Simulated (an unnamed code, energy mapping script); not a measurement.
# CrSe2 in the CdI2 structure: energy mapping under LDA+U (3.15 eV), part 2 of 2

Aim: the exchange couplings of CrSe2 in the CdI2 structure from the energies of a few collinear orders, and the ordering temperature that they give.

LDA with U = 3.15 eV on Cr d, ortho-atomic projectors; plane waves, U on orthogonalised atomic orbitals unless named otherwise, collinear spin, no spin–orbit coupling.

So far. Step 4 (Run 2 (compensated +−; cell A, 6 atoms)): The run ends antiferromagnetic, 52.51 meV a magnetic atom above the parallel order of its cell (energies taken at zero occupation width, not the printed F). Step 5 (Run 3 (parallel; cell B, 6 atoms)): The run ends ferromagnetic. For each magnetic atom its energy differs from the parallel run of the first cell by -1.38 meV, an error that one common reference would have brought in.

## (6) Run 4 (compensated +−; cell B, 6 atoms)

This order reverses 0 of the 6 neighbours at 3.53 Å, 2 of the 2 neighbours at 5.31 Å and 0 of the 6 neighbours at 6.11 Å, counted for an average magnetic atom.

File input.yaml:

```yaml
crystal:
  lattice:
    - [3.527382759, 0.0, 0.0]
    - [-1.76369138, 3.054803079, 0.0]
    - [0.0, 0.0, 10.611345948]
  atoms:
    - { symbol: Cr, position: [0.0, 0.0, 0.0], spin: 3.0 }
    - { symbol: Cr, position: [0.0, 0.0, 0.5], spin: -3.0 }
    - { symbol: Se, position: [0.333333333, 0.666666667, 0.134652011] }
    - { symbol: Se, position: [0.333333333, 0.666666667, 0.634652011] }
    - { symbol: Se, position: [0.666666667, 0.333333333, 0.365347989] }
    - { symbol: Se, position: [0.666666667, 0.333333333, 0.865347989] }
magnetization:
  spin_polarized: true
kpoints:
  mp_grid: { grid: [10, 10, 3] }
hamiltonian:
  xc: lda
  hubbard:
    sites:
      - { species: Cr, l: d, u_eff: 3.15 }
      - { site: 0, l: d, u_eff: 3.15, starting_ns: [{ spin: up, occupation_matrix: cr1_major }, { spin: down, occupation_matrix: cr1_minor }] }
      - { site: 1, l: d, u_eff: 3.15, starting_ns: [{ spin: up, occupation_matrix: cr1_minor }, { spin: down, occupation_matrix: cr1_major }] }
    projectors: ortho-atomic
    occupation_matrices:
      cr1_major:
        matrix:
          - [0.96, 0.0, 0.0, 0.0, 0.0]
          - [0.0, 0.705, 0.0, 0.0, -0.163]
          - [0.0, 0.0, 0.705, -0.163, 0.0]
          - [0.0, 0.0, -0.163, 0.851, 0.0]
          - [0.0, -0.163, 0.0, 0.0, 0.851]
      cr1_minor:
        matrix:
          - [0.078, 0.0, 0.0, 0.0, 0.0]
          - [0.0, 0.225, 0.0, 0.0, 0.101]
          - [0.0, 0.0, 0.225, 0.101, 0.0]
          - [0.0, 0.0, 0.101, 0.151, 0.0]
          - [0.0, 0.101, 0.0, 0.0, 0.151]
scf:
  occupations: { method: fermi_dirac, width: 0.05 }
output:
  eigenvalues: true
```

Started as:

```
$ dft run input.yaml --threads 4 --pin off --max-ram 8192MiB --backend cpu --events-out ev --progress --plain --runs-dir out
```

Numbers of over 12 decimals in the logs are rounded to 6 here.

The log of the run:

```text
[...]
Crystal: 6 atoms, lattice volume = 114.342 Å³
Basis set: ecut = 420 eV, 2237 PW (Γ)
Bands: 59, of which v1, the nominal top of the filled ones, is band 46 counted from 1 (45 counted from 0)
Symmetry: 12 space group operations
[...]
k-points: 36 of 300
[...]
Starting moments: Σ|m| = 6 μB on 2 of 6 sites
[...]
k-point 1 ↑: bands = [... 42 lower, 10.9786, 10.9786, 11.3145, 11.3145, 11.6125, 13.3640, 13.3640, 13.4899, ... 9 higher]
  k-point 2 ↑: bands = [... 42 lower, 10.4225, 10.7180, 11.0552, 11.2577, 11.8448, 13.1067, 13.2958, 13.4585, ... 9 higher]
  k-point 35 ↓: bands = [... 42 lower, 8.7762, 8.9133, 8.9755, 9.8006, 10.2505, 12.4312, 12.6074, 13.9816, ... 9 higher]
Occupation matrices written to <dir>
[key lines of the parts left out:]
SCF converged after 13 iterations
Magnetization: 0.0000 μB (46.0000 up, 46.0000 down)
Free energy (F): -28176.784549 eV
Fermi energy:    10.651633 eV
```

Run time: 5.1 s. Hardware: 4 threads of Arm Neoverse V2, shared host; peak memory 0.72 GiB; 19 s of CPU time.

The run ends antiferromagnetic, 7.20 meV a magnetic atom below the parallel order of its cell (energies taken at zero occupation width, not the printed F).

## (7) Parallel start in cell C (6 atoms)

A new cell needs its own zero of energy.

This run holds the same structure in another cell (b 3.527 → 6.110 Å, c 10.611 → 6.371 Å, α 90.0 → 118.7°, β 90.0 → 106.1°, γ 120.0 → 90.0°).

File input.yaml:

```yaml
crystal:
  lattice:
    - [-3.527382759, 0.0, 0.0]
    - [-1.0e-09, 6.109606158, 0.0]
    - [1.76369138, -3.054803079, -5.305672974]
  atoms:
    - { symbol: Cr, position: [0.0, 0.0, 0.0], spin: 3.0 }
    - { symbol: Cr, position: [0.5, 0.5, 0.0], spin: 3.0 }
    - { symbol: Se, position: [0.86534799, 0.198681322, 0.730695978] }
    - { symbol: Se, position: [0.365347989, 0.698681322, 0.730695978] }
    - { symbol: Se, position: [0.13465201, 0.801318678, 0.269304022] }
    - { symbol: Se, position: [0.634652011, 0.301318678, 0.269304022] }
magnetization:
  spin_polarized: true
kpoints:
  mp_grid: { grid: [9, 6, 9] }
hamiltonian:
  xc: lda
  hubbard:
    sites:
      - { species: Cr, l: d, u_eff: 3.15 }
      - { site: 0, l: d, u_eff: 3.15, starting_ns: [{ spin: up, occupation_matrix: cr1_major }, { spin: down, occupation_matrix: cr1_minor }] }
      - { site: 1, l: d, u_eff: 3.15, starting_ns: [{ spin: up, occupation_matrix: cr1_major }, { spin: down, occupation_matrix: cr1_minor }] }
    projectors: ortho-atomic
    occupation_matrices:
      cr1_major:
        matrix:
          - [0.96, 0.0, 0.0, 0.0, 0.0]
          - [0.0, 0.705, 0.0, 0.0, -0.163]
          - [0.0, 0.0, 0.705, -0.163, 0.0]
          - [0.0, 0.0, -0.163, 0.851, 0.0]
          - [0.0, -0.163, 0.0, 0.0, 0.851]
      cr1_minor:
        matrix:
          - [0.078, 0.0, 0.0, 0.0, 0.0]
          - [0.0, 0.225, 0.0, 0.0, 0.101]
          - [0.0, 0.0, 0.225, 0.101, 0.0]
          - [0.0, 0.0, 0.101, 0.151, 0.0]
          - [0.0, 0.101, 0.0, 0.0, 0.151]
scf:
  occupations: { method: fermi_dirac, width: 0.05 }
output:
  eigenvalues: true
```

The log of the run:

```text
[...]
Crystal: 6 atoms, lattice volume = 114.342 Å³
Basis set: ecut = 420 eV, 2219 PW (Γ)
Bands: 59, of which v1, the nominal top of the filled ones, is band 46 counted from 1 (45 counted from 0)
Symmetry: 8 space group operations
[...]
k-points: 140 of 486
[...]
Starting moments: Σ|m| = 6 μB on 2 of 6 sites
[...]
k-point 1 ↑: bands = [... 42 lower, 8.9660, 9.0103, 9.3753, 9.7527, 10.1732, 11.4438, 11.4454, 12.0984, ... 9 higher]
  k-point 2 ↑: bands = [... 42 lower, 8.9269, 8.9656, 9.2984, 9.4823, 9.9098, 11.2615, 11.2631, 11.4331, ... 9 higher]
  k-point 139 ↓: bands = [... 42 lower, 9.9326, 9.9326, 12.8548, 12.8548, 14.1014, 14.1014, 14.3290, 14.3290, ... 9 higher]
Occupation matrices written to <dir>
[key lines of the parts left out:]
SCF converged after 14 iterations
Magnetization: 5.1029 μB (48.5514 up, 43.4486 down)
Free energy (F): -28176.768123 eV
Fermi energy:    10.563658 eV
```

Wall time 38 s (4 threads); peak memory 1.6 GiB; 2.4 min of CPU time.

The run ends ferromagnetic. For each magnetic atom its energy differs from the parallel run of the first cell by -1.82 meV, an error that one common reference would have brought in.

## (8) Compensated +− start in cell C (6 atoms)

This order reverses 4 of the 6 neighbours at 3.53 Å, 2 of the 2 neighbours at 5.31 Å and 4 of the 6 neighbours at 6.11 Å, counted for an average magnetic atom.

Edit input.yaml of step 7 so:

```diff
@@ -7,3 +7,3 @@
     - { symbol: Cr, position: [0.0, 0.0, 0.0], spin: 3.0 }
-    - { symbol: Cr, position: [0.5, 0.5, 0.0], spin: 3.0 }
+    - { symbol: Cr, position: [0.5, 0.5, 0.0], spin: -3.0 }
     - { symbol: Se, position: [0.86534799, 0.198681322, 0.730695978] }
@@ -22,3 +22,3 @@
       - { site: 0, l: d, u_eff: 3.15, starting_ns: [{ spin: up, occupation_matrix: cr1_major }, { spin: down, occupation_matrix: cr1_minor }] }
-      - { site: 1, l: d, u_eff: 3.15, starting_ns: [{ spin: up, occupation_matrix: cr1_major }, { spin: down, occupation_matrix: cr1_minor }] }
+      - { site: 1, l: d, u_eff: 3.15, starting_ns: [{ spin: up, occupation_matrix: cr1_minor }, { spin: down, occupation_matrix: cr1_major }] }
     projectors: ortho-atomic
```

The log of the run:

```text
[...]
Crystal: 6 atoms, lattice volume = 114.342 Å³
Basis set: ecut = 420 eV, 2219 PW (Γ)
Bands: 59, of which v1, the nominal top of the filled ones, is band 46 counted from 1 (45 counted from 0)
Symmetry: 4 space group operations
[...]
k-points: 140 of 486
[...]
Starting moments: Σ|m| = 6 μB on 2 of 6 sites
[...]
k-point 1 ↑: bands = [... 42 lower, 9.8157, 10.1598, 11.3631, 11.3650, 11.9527, 12.4771, 12.8772, 13.2890, ... 9 higher]
  k-point 2 ↑: bands = [... 42 lower, 9.7816, 9.8782, 11.1803, 11.1859, 11.2013, 12.7041, 12.9605, 13.2369, ... 9 higher]
  k-point 139 ↓: bands = [... 42 lower, 9.2689, 9.4446, 9.6425, 10.2361, 10.2726, 12.3467, 12.8045, 13.7767, ... 9 higher]
Occupation matrices written to <dir>
[key lines of the parts left out:]
SCF converged after 15 iterations
Magnetization: 0.0000 μB (46.0000 up, 46.0000 down)
Free energy (F): -28176.623592 eV
Fermi energy:    10.608630 eV
```

It took 37 s on 4 threads; peak memory 1.6 GiB; 2.4 min of CPU time.

The run ends antiferromagnetic, 72.97 meV a magnetic atom above the parallel order of its cell (energies taken at zero occupation width, not the printed F).

## (9) Parallel start in cell D (9 atoms)

A new cell needs its own zero of energy.

File input.yaml:

```yaml
crystal:
  lattice:
    - [0.0, 0.0, -5.305672974]
    - [-1.0e-09, 6.109606158, 0.0]
    - [5.291074139, -3.054803079, 0.0]
  atoms:
    - { symbol: Cr, position: [0.0, 0.0, 0.0], spin: 3.0 }
    - { symbol: Cr, position: [0.0, 0.333333333, 0.666666667], spin: 3.0 }
    - { symbol: Cr, position: [0.0, 0.666666667, 0.333333333], spin: 3.0 }
    - { symbol: Se, position: [0.730695978, 0.333333333, 0.0] }
    - { symbol: Se, position: [0.730695978, 0.666666667, 0.666666666] }
    - { symbol: Se, position: [0.730695978, 0.0, 0.333333333] }
    - { symbol: Se, position: [0.269304022, 0.333333333, 0.333333334] }
    - { symbol: Se, position: [0.269304022, 0.666666667, 0.0] }
    - { symbol: Se, position: [0.269304022, 0.0, 0.666666667] }
magnetization:
  spin_polarized: true
kpoints:
  mp_grid: { grid: [6, 6, 6] }
hamiltonian:
  xc: lda
  hubbard:
    sites:
      - { species: Cr, l: d, u_eff: 3.15 }
      - { site: 0, l: d, u_eff: 3.15, starting_ns: [{ spin: up, occupation_matrix: cr1_major }, { spin: down, occupation_matrix: cr1_minor }] }
      - { site: 1, l: d, u_eff: 3.15, starting_ns: [{ spin: up, occupation_matrix: cr1_major }, { spin: down, occupation_matrix: cr1_minor }] }
      - { site: 2, l: d, u_eff: 3.15, starting_ns: [{ spin: up, occupation_matrix: cr1_major }, { spin: down, occupation_matrix: cr1_minor }] }
    projectors: ortho-atomic
    occupation_matrices:
      cr1_major:
        matrix:
          - [0.96, 0.0, 0.0, 0.0, 0.0]
          - [0.0, 0.705, 0.0, 0.0, -0.163]
          - [0.0, 0.0, 0.705, -0.163, 0.0]
          - [0.0, 0.0, -0.163, 0.851, 0.0]
          - [0.0, -0.163, 0.0, 0.0, 0.851]
      cr1_minor:
        matrix:
          - [0.078, 0.0, 0.0, 0.0, 0.0]
          - [0.0, 0.225, 0.0, 0.0, 0.101]
          - [0.0, 0.0, 0.225, 0.101, 0.0]
          - [0.0, 0.0, 0.101, 0.151, 0.0]
          - [0.0, 0.101, 0.0, 0.0, 0.151]
scf:
  occupations: { method: fermi_dirac, width: 0.05 }
output:
  eigenvalues: true
```

The log of the run:

```text
[...]
Crystal: 9 atoms, lattice volume = 171.513 Å³
Basis set: ecut = 420 eV, 3359 PW (Γ)
Bands: 89, of which v1, the nominal top of the filled ones, is band 69 counted from 1 (68 counted from 0)
Symmetry: 36 space group operations
[...]
k-points: 34 of 216
[...]
Starting moments: Σ|m| = 9 μB on 3 of 9 sites
[...]
k-point 1 ↑: bands = [... 65 lower, 8.9090, 8.9630, 8.9737, 9.6105, 9.6973, 10.4562, 10.7045, 10.9131, ... 16 higher]
  k-point 2 ↑: bands = [... 65 lower, 8.7853, 8.9999, 9.0694, 9.2013, 9.3235, 10.0658, 10.1426, 10.1479, ... 16 higher]
  k-point 33 ↓: bands = [... 65 lower, 9.9497, 13.0222, 13.0222, 13.0222, 14.1719, 14.1719, 14.1719, 14.1964, ... 16 higher]
Occupation matrices written to <dir>
[key lines of the parts left out:]
SCF converged after 14 iterations
Magnetization: 7.6544 μB (72.8272 up, 65.1728 down)
Free energy (F): -42265.150809 eV
Fermi energy:    10.566410 eV
```

It took 23 s on 4 threads; peak memory 1.2 GiB.

The run ends ferromagnetic. For each magnetic atom its energy differs from the parallel run of the first cell by -1.26 meV, an error that one common reference would have brought in.

## (10) Order 8: uncompensated ++−, cell D of 9 atoms

This order reverses 4 of the 6 neighbours at 3.53 Å, 0 of the 2 neighbours at 5.31 Å and 0 of the 6 neighbours at 6.11 Å, counted for an average magnetic atom.

Edit input.yaml of step 9 so:

```diff
@@ -8,3 +8,3 @@
     - { symbol: Cr, position: [0.0, 0.333333333, 0.666666667], spin: 3.0 }
-    - { symbol: Cr, position: [0.0, 0.666666667, 0.333333333], spin: 3.0 }
+    - { symbol: Cr, position: [0.0, 0.666666667, 0.333333333], spin: -3.0 }
     - { symbol: Se, position: [0.730695978, 0.333333333, 0.0] }
@@ -26,3 +26,3 @@
       - { site: 1, l: d, u_eff: 3.15, starting_ns: [{ spin: up, occupation_matrix: cr1_major }, { spin: down, occupation_matrix: cr1_minor }] }
-      - { site: 2, l: d, u_eff: 3.15, starting_ns: [{ spin: up, occupation_matrix: cr1_major }, { spin: down, occupation_matrix: cr1_minor }] }
+      - { site: 2, l: d, u_eff: 3.15, starting_ns: [{ spin: up, occupation_matrix: cr1_minor }, { spin: down, occupation_matrix: cr1_major }] }
     projectors: ortho-atomic
```

The log of the run:

```text
[...]
Crystal: 9 atoms, lattice volume = 171.513 Å³
Basis set: ecut = 420 eV, 3359 PW (Γ)
Bands: 89, of which v1, the nominal top of the filled ones, is band 69 counted from 1 (68 counted from 0)
Symmetry: 12 space group operations
[...]
k-points: 34 of 216
[...]
Starting moments: Σ|m| = 9 μB on 3 of 9 sites
[...]
k-point 1 ↑: bands = [... 65 lower, 9.1952, 9.4150, 10.1530, 10.3399, 10.8175, 11.1322, 11.8563, 11.9284, ... 16 higher]
  k-point 2 ↑: bands = [... 65 lower, 9.1316, 9.4068, 9.7432, 10.0399, 10.1075, 10.8223, 11.6632, 12.0381, ... 16 higher]
  k-point 33 ↓: bands = [... 65 lower, 10.0055, 10.2256, 10.2256, 10.6917, 12.3202, 12.3202, 13.4420, 13.6878, ... 16 higher]
Occupation matrices written to <dir>
[key lines of the parts left out:]
SCF converged after 15 iterations
Magnetization: 2.5881 μB (70.2940 up, 67.7060 down)
Free energy (F): -42264.940750 eV
Fermi energy:    10.611578 eV
```

It took 25 s on 4 threads; peak memory 1.2 GiB.

The run ends ferrimagnetic, 71.17 meV a magnetic atom above the parallel order of its cell (energies taken at zero occupation width, not the printed F).

## (11) From energies to couplings

Each energy difference is a sum of couplings weighted by the pairs that the order reverses. A few near shells are fitted to the differences by least squares. Energies are those extrapolated to zero occupation width, not the free energies F.

The orders side by side; each is measured from the parallel order in the same cell and on the same mesh:

```
                      order  atoms  energy (meV a magnetic atom)  moments (μB)  moments kept as typed  opposed neighbours at 3.53, 5.31, 6.11 Å
         parallel in cell A      6                          0.00          2.88                    yes                                   0, 0, 0
   compensated +− in cell A      6                         52.51          2.87                    yes                                   4, 0, 4
         parallel in cell B      6                          0.00          2.88                    yes                                   0, 0, 0
   compensated +− in cell B      6                         -7.20          2.96                    yes                                   0, 2, 0
         parallel in cell C      6                          0.00          2.88                    yes                                   0, 0, 0
   compensated +− in cell C      6                         72.97          2.85                    yes                                   4, 2, 4
         parallel in cell D      9                          0.00          2.87                    yes                                   0, 0, 0
uncompensated ++− in cell D      9                         71.17  2.82 to 2.85                    yes                                   4, 0, 0
```

Fitted to E = −Σ J e·e over ordered pairs of unit vectors (J > 0 favours parallel moments):

```
 pair  distance (Å)  neighbours  J (meV)
Cr–Cr          3.53           6     8.90
Cr–Cr          5.31           2    0.505
Cr–Cr          6.11           6    -1.18
```

These orders cannot tell some unfitted shells from fitted ones: the value at 3.53 Å holds J(3.53) + J(7.05) + 2 J(8.83), the value at 5.31 Å holds J(5.31) + 6 J(8.83) and the value at 6.11 Å holds J(6.11) − J(7.05) − 2 J(8.83); other unfitted shells add to the values wholly or in part.

Adding the shell at 6.37 Å gives 11, 3.4, -2.3 and -0.86 meV, an exact solve that tests nothing.

Limits of this fit: it misses the energies by up to 9.2 meV, so no temperature is drawn; it ranks the two lowest orders otherwise than their energies do.

## (12) Against another level

The first set of orders, under LDA+U (0.7 eV), took 13 min of CPU time summed over its finished orders (seed run apart), these 12 min.

```
        quantity  this set  first set
J at 3.53 Å, meV      8.90       8.60
J at 5.31 Å, meV     0.505       6.25
J at 6.11 Å, meV     -1.18      -1.22
```

The coupling that led in the first set goes from 8.60 to 8.90 meV.

## (13) Outcome

| Property | Result |
| --- | --- |
| lowest order tried | compensated +− in cell B |
| largest fitted value (a combination of shells), Cr–Cr at 3.53 Å | 8.90 meV |

Of the orders tried, CrSe2 in the CdI2 structure prefers the order “compensated +− in cell B” under LDA+U (3.15 eV), with 0 of 6 neighbours at 3.53 Å, 2 of 2 neighbours at 5.31 Å and 0 of 6 neighbours at 6.11 Å opposed. The coupling at 3.53 Å is 1.0 times that of the first set, at 0.95 times the CPU time. The largest fitted value is 8.9 meV, at 3.53 Å. It is a combination of shells that these orders cannot split, so neither its size nor its sign can be laid on that pair alone. The orders also reverse pairs at 6.37 and 7.05 Å, which are not fitted, so the fitted values hold their part too. With 4 differences for 3 couplings the fit misses by 9.2 meV at most, which is not small: farther shells, terms beyond the Heisenberg form or the mesh can cause that. In the fitted orders moments change by up to 2.8 % against the parallel run of the same cell, so their size stays put. Every order is gapless on its mesh at this level. In a metal exchange reaches farther, and a short model of fixed moments is less apt; where the compound is in fact an insulator, these couplings come from a wrongly metallic state. The cell was built from a prototype and relaxed; a distortion that needs a larger cell, or another structure that the compound may prefer, is not captured.

1 further run of the session is left out of this account and of its counts and ranges: runs hit by known faults of a program or its files, repeats, responses too ill-conditioned to give a U, cells squeezed past sense, harmless faults, or fits whose shells could not be counted again from the structure.

[Logs and program files are shortened in this print: banners, set-up blocks, solver, clock and traceback lines can be left out without a mark of their own.]

[Logs are printed without paths, hosts, clocks, repeated set-up lines and the standing remarks that a program may print on its own settings, such as how far it seeks lower states.]

[Hosts, paths, dates, database ids (printed as entryN), source tags and the programs' standing remarks are cut or masked in the printed files.]

[Where a cell is said to come from a database of computed structures, the database is the Materials Project.]
